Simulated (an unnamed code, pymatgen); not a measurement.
# What does ScVB₂ look like in a diffractometer?

Space group R-3m (no. 166), a = 3.2116 Å, c = 15.7257 Å.

```
site  atom    x    y       z
  3a     V    0    0       0
  3b    Sc  2/3  1/3     5/6
  6c     B  1/3  2/3  0.9322
```

A made-up structure: cell and coordinates come from a PBEsol relaxation of a made-up starting structure.

Predict the lines for neutrons of λ = 2.52 Å (absorption by B left out), 10° to 150° (all lines), with no thermal factor.

| 2θ (°) | d (Å) | I | hkl |
| --- | --- | --- | --- |
| 27.817 | 5.2419 | 29.8 | 003 |
| 54.780 | 2.7389 | 54.1 | 101 |
| 57.439 | 2.6221 | 0.6 | 012 |
| 57.468 | 2.6209 | 0.8 | 006 |
| 67.411 | 2.2706 | 99.6 | 104 |
| 74.421 | 2.0835 | 57.8 | 015 |
| 92.269 | 1.7477 | 5.4 | 107 |
| 92.293 | 1.7473 | 21.7 | 009 |
| 103.376 | 1.6058 | 71.9 | 110 |
| 103.426 | 1.6053 | 53.7 | 018 |
| 110.298 | 1.5354 | 26.0 | 113 |
| 130.891 | 1.3853 | 29.6 | 021 |
| 133.879 | 1.3694 | 0.4 | 202 |
| 133.913 | 1.3693 | 3.1 | 116 |
| 133.980 | 1.3689 | 5.8 | 1 0 10 |
| 147.910 | 1.3111 | 100.0 | 024 |
| 148.093 | 1.3105 | 18.3 | 0 0 12 |

The strongest lines are 024 at 147.91°, 104 at 67.41° and 110 at 103.38°. These are simulated lines (pymatgen; kinematic powder neutron diffraction, constant wavelength, bound coherent scattering lengths of natural elements, Lorentz factor 1/(sin² θ cos θ), nuclear scattering alone). In this Laue class inequivalent planes fall at the same angle; a line is named by one strong member, which may differ between radiations.

Intensity goes as |F|² × multiplicity × Lorentz factor, with F = Σ b exp(−B s²) × Σ exp 2πi(hx + ky + lz) over the elements, s = sin θ/λ (b in fm):

| hkl | s (Å⁻¹) | V: b·T × phase sum | Sc: b·T × phase sum | B: b·T × phase sum | abs F | m | L | I |
| --- | --- | --- | --- | --- | --- | --- | --- | --- |
| 024 | 0.381 | -0.38 × (3.00) | 12.29 × (3.00) | 5.30 × (5.55) | 65.1 | 6 | 3.9 | 100.0 |
| 110 | 0.311 | -0.38 × (3.00) | 12.29 × (3.00) | 5.30 × (6.00) | 67.5 | 6 | 2.6 | 71.9 |
| 021 | 0.361 | -0.38 × (3.00) | 12.29 × (-3.00) | 5.30 × (-0.58) | 41.1 | 6 | 2.9 | 29.6 |

For 024, |F| is 93 % of what all atoms in phase would give; for 021 it is 59 %.

What the underlying runs cost (ScVB2), all on 4 threads of Arm Neoverse N1, shared host:

| program | run | level | atoms | k-mesh | cutoff | wall time |
| --- | --- | --- | --- | --- | --- | --- |
| pymatgen | neutron powder pattern | – | – | – | – | 1.9 s |
| unnamed code | cell relaxation | PBEsol, spin-polarised | 4 | 10×10×10 | 420 eV | 52 s |

[Logs are printed without paths, hosts, clocks, repeated set-up lines and the standing remarks that a program may print on its own settings, such as how far it seeks lower states.]

[A formula made up here can match a known compound.]
